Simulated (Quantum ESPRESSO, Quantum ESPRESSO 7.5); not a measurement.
# 2H-WTe2, 2 layers, AA' stacking, stepped through the field along the normal

Wanted: a table for 2H-WTe2, 2 layers, AA' stacking against the field along the normal, and what can be fitted to it.

Main program and level: Quantum ESPRESSO 7.5; plane-wave DFT, PBE, GBRV ultrasoft pseudopotentials (geometry by pw.x at PBE-D3(BJ), GBRV ultrasoft).

## (1) Starting point

The cell holds 6 atoms: 4 Te and 2 W. Its edges and angles: a = 3.550 Å, b = 3.550 Å, c = 28.167 Å, α = 90.0°, β = 90.0°, γ = 120.0°. It derives from WTe2. Vacuum lies along c.

Structure file:

```cif
data_structure
_symmetry_space_group_name_H-M 'P 1'
_symmetry_Int_Tables_number 1
_cell_length_a 3.5500
_cell_length_b 3.5500
_cell_length_c 28.1673
_cell_angle_alpha 90.000
_cell_angle_beta 90.000
_cell_angle_gamma 120.000
_cell_volume 307.42
loop_
_atom_site_label
_atom_site_type_symbol
_atom_site_fract_x
_atom_site_fract_y
_atom_site_fract_z
_atom_site_occupancy
Te1 Te 0.33333 0.66667 0.30177 1
W2 W 0.00000 0.00000 0.37248 1
Te3 Te 0.33333 0.66667 0.44320 1
Te4 Te 0.00000 0.00000 0.55680 1
W5 W 0.33333 0.66667 0.62752 1
Te6 Te 0.00000 0.00000 0.69823 1
```

Set-up: Cell and atoms are relaxed without a field with a D3(BJ) correction and then held. Sawtooth field with dipole correction, 17 Å of vacuum in the starting cell, Fermi-Dirac smearing of 0.002 Ry; bands along a path at each field.

Members -0.05, 0.1, -0.1, 0.2, -0.2, 0.3 and -0.3 took the same steps and show in the table alone.

## (2) Relaxing cell and ions of the reference

What the set-up leaves free in this member is relaxed.

ref.relax.in reads:

```
&control
  prefix = 'ref.relax'
  outdir = './out'
  pseudo_dir = './pseudo'
  nstep = 80
  forc_conv_thr = 0.0004
  calculation = 'vc-relax'
  etot_conv_thr = 1e-06
/
&system
  ibrav = 0
  nat = 6
  ntyp = 2
  ecutwfc = 50
  ecutrho = 250
  vdw_corr = 'grimme-d3'
  dftd3_version = 4
  occupations = 'smearing'
  smearing = 'fd'
  degauss = 0.004
/
&electrons
  conv_thr = 1e-09
  mixing_beta = 0.4
  electron_maxstep = 120
  mixing_mode = 'plain'
/
&ions
/
&cell
  cell_dofree = '2Dxy'
  press_conv_thr = 0.3
/
ATOMIC_SPECIES
  Te  127.6000  te_pbe_v1.uspp.F.UPF
  W   183.8400  w_pbe_v1.2.uspp.F.UPF
CELL_PARAMETERS angstrom
  3.55000000000000 0.00000000000000 0.00000000000000
  -1.77500000000000 3.07439018343476 0.00000000000000
  0.00000000000000 0.00000000000000 28.16726368753205
ATOMIC_POSITIONS crystal
  Te  0.333333333300 0.666666666700 0.301768751636
  W   0.000000000000 0.000000000000 0.372482610958
  Te  0.333333333300 0.666666666700 0.443196470280
  Te  0.000000000000 0.000000000000 0.556803529720
  W   0.333333333300 0.666666666700 0.627517389042
  Te  0.000000000000 0.000000000000 0.698231248364
K_POINTS automatic
  12 12 1 0 0 0
```

The run is started by

```sh
$ OMP_NUM_THREADS=1 mpirun -n 4 pw.x -nk 4 -in ref.relax.in > ref.relax.out
```

The log of the run:

```text
Program PWSCF v.7.5 starts
[citation notice left out]

     Parallel version (MPI & OpenMP), running on       4 processor cores
     Number of MPI processes:                 4
     Threads/MPI process:                     1

     MPI processes distributed on     1 nodes
[...]
Current dimensions of program PWSCF are:
     Max number of different atomic species (ntypx) = 10
     Max number of k-points (npk) =  40000
     Max angular momentum in pseudopotentials (lmaxx) =  4
     Message from routine setup:
     using ibrav=0 with symmetry is DISCOURAGED, use correct ibrav instead

     K-points division:     npool     =       4
     Subspace diagonalization in iterative solution of the eigenvalue problem:
     a serial algorithm will be used

     G-vector sticks info
     --------------------
     sticks:   dense  smooth     PW     G-vecs:    dense   smooth      PW
     Sum         769     613    187               138351    98675   15977

     Using Slab Decomposition

     bravais-lattice index     =            0
     lattice parameter (alat)  =       6.7085  a.u.
     unit-cell volume          =    2074.5724 (a.u.)^3
     number of atoms/cell      =            6
     number of atomic types    =            2
     number of electrons       =        52.00
     number of Kohn-Sham states=           31
     kinetic-energy cutoff     =      50.0000  Ry
     charge density cutoff     =     250.0000  Ry
     scf convergence threshold =      1.0E-09
     mixing beta               =       0.4000
     number of iterations used =            8  plain     mixing
     energy convergence thresh.=      1.0E-06
     force convergence thresh. =      4.0E-04
     press convergence thresh. =      3.0E-01
     Exchange-correlation= SLA  PW   PBE  PBE
                           (   1   4   3   4   0   0   0)
     nstep                     =           80

     celldm(1)=   6.708528  celldm(2)=   0.000000  celldm(3)=   0.000000
     celldm(4)=   0.000000  celldm(5)=   0.000000  celldm(6)=   0.000000

     crystal axes: (cart. coord. in units of alat)
               a(1) = (   1.000000   0.000000   0.000000 )
               a(2) = (  -0.500000   0.866025   0.000000 )
               a(3) = (   0.000000   0.000000   7.934440 )

     reciprocal axes: (cart. coord. in units 2 pi/alat)
               b(1) = (  1.000000  0.577350 -0.000000 )
               b(2) = (  0.000000  1.154701  0.000000 )
               b(3) = (  0.000000 -0.000000  0.126033 )

     PseudoPot. # 1 for Te read from file:
     ./pseudo/te_pbe_v1.uspp.F.UPF
     Pseudo is Ultrasoft + core correction, Zval =  6.0
     Generated by new atomic code, or converted to UPF format
     Using radial grid of  891 points,  5 beta functions with:
                l(1) =   0
                l(2) =   0
                l(3) =   1
                l(4) =   1
                l(5) =   2
     Q(r) pseudized with  6 coefficients,  rinner =    1.800   1.800   1.800
                                                       1.800   1.800

     PseudoPot. # 2 for W  read from file:
     ./pseudo/w_pbe_v1.2.uspp.F.UPF
     Pseudo is Ultrasoft + core correction, Zval = 14.0
     Generated by new atomic code, or converted to UPF format
     Using radial grid of  923 points,  8 beta functions with:
                l(1) =   0
                l(2) =   0
                l(3) =   0
                l(4) =   1
                l(5) =   1
                l(6) =   2
                l(7) =   2
                l(8) =   3
     Q(r) pseudized with  6 coefficients,  rinner =    1.350   1.350   1.350
                                                       1.350   1.350   1.350
                                                       1.350

     atomic species   valence    mass     pseudopotential
     Te                6.00   127.60000     Te( 1.00)
     W                14.00   183.84000     W ( 1.00)

     12 Sym. Ops., with inversion, found ( 6 have fractional translation)

   Cartesian axes

     site n.     atom                  positions (alat units)
         1        Te     tau(   1) = (  -0.0000000   0.5773503   2.3943662  )
         2        W      tau(   2) = (   0.0000000   0.0000000   2.9554411  )
         3        Te     tau(   3) = (  -0.0000000   0.5773503   3.5165160  )
         4        Te     tau(   4) = (   0.0000000   0.0000000   4.4179245  )
         5        W      tau(   5) = (  -0.0000000   0.5773503   4.9789994  )
         6        Te     tau(   6) = (   0.0000000   0.0000000   5.5400743  )

     --------------------------------------------
     DFT-D3 Dispersion Correction (3-body terms):
     --------------------------------------------
       Reference C6 values for interpolation:

         atom   Coordination number   C6
         Te         0.000           851.07
         Te         0.981           850.20
         Te         1.964           837.16
         W          0.000          1628.72
         W          1.929          1086.81
         W         10.915           796.19

       Values used:

         atom   Coordination number  R0_AB[au]  C6      C8
         Te         4.231            3.676    837.16  84978.05
         W          6.950            3.766    796.19 128250.55
         Te         4.551            3.676    837.16  84978.05
         Te         4.551            3.676    837.16  84978.05
         W          6.950            3.766    796.19 128250.55
         Te         4.231            3.676    837.16  84978.05

         Molecular C6 ( Ry / a.u.^6 ) =     29633.25

     number of k points=    19  Fermi-Dirac smearing, width (Ry)=  0.0040
                       cart. coord. in units 2pi/alat
        k(    1) = (   0.0000000   0.0000000   0.0000000), wk =   0.0138889
        k(    2) = (   0.0000000   0.0962250   0.0000000), wk =   0.0833333
        k(    3) = (   0.0000000   0.1924501   0.0000000), wk =   0.0833333
        k(    4) = (   0.0000000   0.2886751   0.0000000), wk =   0.0833333
        k(    5) = (   0.0000000   0.3849002   0.0000000), wk =   0.0833333
        k(    6) = (   0.0000000   0.4811252   0.0000000), wk =   0.0833333
        k(    7) = (   0.0000000  -0.5773503   0.0000000), wk =   0.0416667
        k(    8) = (   0.0833333   0.1443376   0.0000000), wk =   0.0833333
        k(    9) = (   0.0833333   0.2405626   0.0000000), wk =   0.1666667
        k(   10) = (   0.0833333   0.3367877   0.0000000), wk =   0.1666667
[...]
k(   19) = (   0.3333333   0.5773503   0.0000000), wk =   0.0277778

     Dense  grid:   138351 G-vectors     FFT dimensions: (  36,  36, 270)

[...]
one-electron contribution =   -2353.99111260 Ry
     hartree contribution      =    1182.56281707 Ry
     xc contribution           =    -140.21606248 Ry
     ewald contribution        =     887.36151053 Ry
     DFT-D3 Dispersion         =      -0.18968034 Ry

     convergence has been achieved in  13 iterations

     negative rho (up, down):  1.375E-01 0.000E+00

     Forces acting on atoms (cartesian axes, Ry/au):

     atom    1 type  1   force =     0.00000000    0.00000000    0.03626314
     atom    2 type  2   force =     0.00000000   -0.00000000    0.00118710
     atom    3 type  1   force =     0.00000000    0.00000000   -0.03458051
     atom    4 type  1   force =     0.00000000    0.00000000    0.03458051
     atom    5 type  2   force =    -0.00000000   -0.00000000   -0.00118710
     atom    6 type  1   force =    -0.00000000   -0.00000000   -0.03626314

     Total force =     0.070884     Total SCF correction =     0.000153

     Computing stress (Cartesian axis) and pressure

     negative rho (up, down):  1.375E-01 0.000E+00
          total   stress  (Ry/bohr**3)                   (kbar)     P=      -21.29
  -0.00007908   0.00000000   0.00000000          -11.63        0.00        0.00
   0.00000000  -0.00007908   0.00000000            0.00      -11.63        0.00
   0.00000000   0.00000000  -0.00027600            0.00        0.00      -40.60

     Energy error            =      1.9E-02 Ry
     Gradient error          =      3.6E-02 Ry/Bohr
     Cell gradient error     =      1.2E+01 kbar

     number of scf cycles    =   3
     number of bfgs steps    =   2

     enthalpy           old  =    -424.4531877969 Ry
     enthalpy           new  =    -424.4725304603 Ry

     CASE: enthalpy          _new < enthalpy          _old

     new trust radius        =       0.1227390620 bohr
     new conv_thr            =       0.0000000009 Ry

     new unit-cell volume =   1994.41144 a.u.^3 (   295.54128 Ang^3 )
     density =      4.93361 g/cm^3

CELL_PARAMETERS (angstrom)
   3.480738780   0.000000000   0.000000000
  -1.740369390   3.014408208   0.000000000
   0.000000000   0.000000000  28.167263688

ATOMIC_POSITIONS (crystal)
Te               0.3333333333        0.6666666667        0.3071754605
W               -0.0000000000       -0.0000000000        0.3724961361
Te               0.3333333333        0.6666666667        0.4379839864
Te               0.0000000000        0.0000000000        0.5620160136
W                0.3333333333        0.6666666667        0.6275038639
Te              -0.0000000000       -0.0000000000        0.6928245395

[...]
NEW-OLD atomic charge density approx. for the potential
     New effective cutoffs (rho, wfc):  259.84   51.99

     negative rho (up, down):  1.380E-01 0.000E+00

     total cpu time spent up to now is      254.3 secs

     per-process dynamical memory:   159.2 Mb

[...]
!    total energy              =    -424.48081124 Ry
[...]
Total force =     0.007819     Total SCF correction =     0.000015
[...]
number of bfgs steps    =   3
[...]
new trust radius        =       0.0194834611 bohr
[...]
!    total energy              =    -424.48128861 Ry
[...]
Total force =     0.006644     Total SCF correction =     0.000008
[...]
number of bfgs steps    =   4
[...]
new trust radius        =       0.0147187592 bohr
[...]
!    total energy              =    -424.48153289 Ry
[...]
Total force =     0.008125     Total SCF correction =     0.000025
[...]
number of bfgs steps    =   5
[...]
new trust radius        =       0.0161906351 bohr
[...]
!    total energy              =    -424.48316369 Ry
[...]
Total force =     0.006073     Total SCF correction =     0.000022
[...]
number of bfgs steps    =  17
[...]
new trust radius        =       0.0822898123 bohr
[...]
iteration # 13     ecut=    50.00 Ry     beta= 0.40
[...]
negative rho (up, down):  1.346E-01 0.000E+00

[...]
End of self-consistent calculation

          k = 0.0000 0.0000 0.0000 ( 12341 PWs)   bands (ev):

   -71.1598 -71.1598 -35.3817 -35.3816 -35.3171 -35.3171 -35.3171 -35.3171
   -10.4413 -10.2497  -9.3347  -9.0339  -3.3276  -2.5765   0.0682   1.0381
     1.0381   1.0477   1.0477   1.3741   1.9468   1.9468   1.9768   1.9768
     2.0909   2.9019   5.8600   5.8600   5.9546   5.9546   6.1149

          k = 0.0000 0.0970 0.0000 ( 12445 PWs)   bands (ev):

   -71.1596 -71.1596 -35.3803 -35.3803 -35.3244 -35.3244 -35.3189 -35.3189
   -10.3384 -10.1468  -9.2630  -8.9679  -3.2101  -2.4598   0.0102   0.7539
     0.7729   1.1202   1.1341   1.1344   1.7913   1.8262   1.8805   1.9833
     2.1240   2.8250   5.5427   5.5843   5.6349   5.6820   5.8042

          k = 0.0000 0.1939 0.0000 ( 12449 PWs)   bands (ev):

   -71.1589 -71.1589 -35.3764 -35.3764 -35.3442 -35.3442 -35.3237 -35.3236
   -10.0382  -9.8475  -9.0545  -8.7771  -2.8753  -2.1320  -0.1823   0.0203
     0.0673   0.5848   1.3452   1.3750   1.4260   1.4692   1.5794   1.8764
     2.0847   2.4569   4.7644   4.9535   5.1611   5.3379   5.3805

          k = 0.0000 0.2909 0.0000 ( 12423 PWs)   bands (ev):

   -71.1580 -71.1580 -35.3712 -35.3712 -35.3710 -35.3709 -35.3302 -35.3301
    -9.5701  -9.3841  -8.7326  -8.4869  -2.3984  -1.7073  -0.9636  -0.8319
    -0.5698  -0.1931   1.0006   1.0564   1.1263   1.5699   1.6712   1.7255
     1.8621   1.9632   4.2890   4.6151   4.9485   5.1565   5.1590

          k = 0.0000 0.3879 0.0000 ( 12375 PWs)   bands (ev):

   -71.1571 -71.1571 -35.3976 -35.3976 -35.3660 -35.3660 -35.3366 -35.3366
    -8.9974  -8.8265  -8.3489  -8.1527  -2.2598  -2.0139  -1.6988  -1.2432
    -1.1318  -0.8546   0.6457   0.7087   0.8448   1.2449   1.5860   1.7281
     1.9790   2.0815   4.3142   4.6079   4.6894   4.8375   5.4575

          k = 0.0000 0.4849 0.0000 ( 12357 PWs)   bands (ev):

   -71.1564 -71.1564 -35.4170 -35.4170 -35.3622 -35.3622 -35.3413 -35.3413
    -8.4549  -8.3192  -8.0036  -7.8761  -2.9980  -2.8115  -1.9758  -1.8383
    -1.1671  -0.7000   0.4142   0.4815   0.7785   1.0294   1.6088   1.7640
     2.1739   2.3337   4.5915   4.6292   4.6982   4.7734   5.7616

[...]
the Fermi energy is     3.3847 ev

!    total energy              =    -424.48328428 Ry
     estimated scf accuracy    <          5.0E-12 Ry
     smearing contrib. (-TS)   =      -0.00000096 Ry
     internal energy E=F+TS    =    -424.48328332 Ry

     The total energy is F=E-TS. E is the sum of the following terms:
     one-electron contribution =   -2486.15120072 Ry
     hartree contribution      =    1248.42766426 Ry
     xc contribution           =    -140.41527270 Ry
     ewald contribution        =     953.84948102 Ry
     DFT-D3 Dispersion         =      -0.19395518 Ry

     convergence has been achieved in  13 iterations

     negative rho (up, down):  1.346E-01 0.000E+00

     Forces acting on atoms (cartesian axes, Ry/au):

     atom    1 type  1   force =    -0.00000000    0.00000000   -0.00285909
     atom    2 type  2   force =     0.00000000    0.00000000    0.00117863
     atom    3 type  1   force =    -0.00000000   -0.00000000    0.00147634
     atom    4 type  1   force =     0.00000000    0.00000000   -0.00147634
     atom    5 type  2   force =    -0.00000000   -0.00000000   -0.00117863
     atom    6 type  1   force =     0.00000000   -0.00000000    0.00285909

     Total force =     0.004846     Total SCF correction =     0.000009

     Computing stress (Cartesian axis) and pressure

     negative rho (up, down):  1.346E-01 0.000E+00
          total   stress  (Ry/bohr**3)                   (
```

The job ended after 28 min (4 MPI ranks of Arm Neoverse V1, shared host; peak memory 1.6 GiB; 1.9 h of CPU time).

The steps of the relaxation (22 of 24):

| step | energy less that of the first step (eV) | largest force (eV/Å) | volume (Å³) |
| --- | --- | --- | --- |
| 1 | 0.0000 | 2.0208 | 307.42 |
| 2 | -0.3604 | 1.5397 | 303.67 |
| 3 | -0.6236 | 0.9324 | 299.93 |
| 4 | -0.7363 | 0.1138 | 295.54 |
| 5 | -0.7428 | 0.1053 | 296.83 |
| 6 | -0.7461 | 0.1310 | 297.81 |
| 8 | -0.7535 | 0.0909 | 300.50 |
| 9 | -0.7552 | 0.0375 | 302.10 |
| 10 | -0.7554 | 0.0428 | 302.19 |
| 11 | -0.7556 | 0.0473 | 302.23 |
| 12 | -0.7561 | 0.0521 | 302.28 |
| 13 | -0.7568 | 0.0571 | 302.33 |
| 14 | -0.7578 | 0.0625 | 302.38 |
| 15 | -0.7594 | 0.0679 | 302.45 |
| 16 | -0.7618 | 0.0726 | 302.52 |
| 17 | -0.7648 | 0.0744 | 302.61 |
| 19 | -0.7699 | 0.0735 | 302.69 |
| 20 | -0.7702 | 0.0554 | 302.61 |
| 21 | -0.7705 | 0.0111 | 302.40 |
| 22 | -0.7705 | 0.0019 | 302.35 |
| 23 | -0.7705 | 0.0003 | 302.35 |
| 24 | -0.7685 | 0.0003 | 302.35 |

| cell as run | before | after | change |
| --- | --- | --- | --- |
| a (Å) | 3.550 | 3.521 | -0.8 % |
| b (Å) | 3.550 | 3.521 | -0.8 % |

The atoms that moved most (Å, along periodic axes as changes of fractional coordinates times the final cell, across vacuum about the mean position):

| atom | dx | dy | dz | length |
| --- | --- | --- | --- | --- |
| Te6 | 0.000 | 0.000 | -0.302 | 0.302 |
| Te1 | 0.000 | 0.000 | 0.302 | 0.302 |
| W2 | 0.000 | 0.000 | 0.138 | 0.138 |
| W5 | 0.000 | 0.000 | -0.138 | 0.138 |
| Te3 | 0.000 | 0.000 | -0.024 | 0.024 |
| Te4 | 0.000 | 0.000 | 0.024 | 0.024 |

Final coordinates:

```xyz
6
Lattice="3.5206 0.0000 0.0000 -1.7603 3.0489 0.0000 0.0000 0.0000 28.1673" Properties=species:S:1:pos:R:3
Te    0.0000    2.0326    8.8021
W     0.0000    0.0000   10.6298
Te    0.0000    2.0326   12.4594
Te    0.0000    0.0000   15.7078
W     0.0000    2.0326   17.5375
Te    0.0000    0.0000   19.3651
```

 The last row is no step: it is a fresh SCF in the final cell with a new plane-wave basis, +2 meV from the row before.

Numbers from this step:

| Quantity | Value |
| --- | --- |
| free energy | -5775.3879 eV |
| Fermi energy | 3.393 eV |

(Continued in part 2 of 4.)

[Logs are printed without paths, hosts, clocks, repeated set-up lines and the standing remarks that a program may print on its own settings, such as how far it seeks lower states.]

[Hosts, paths, dates, database ids (printed as entryN), source tags and the programs' standing remarks are cut or masked in the printed files.]

[Maps of the electrostatic potential energy from the unnamed code leave out the sawtooth potential of an applied field or a dipole correction, so their vacuum need not be flat; planar profiles and work functions include it.]
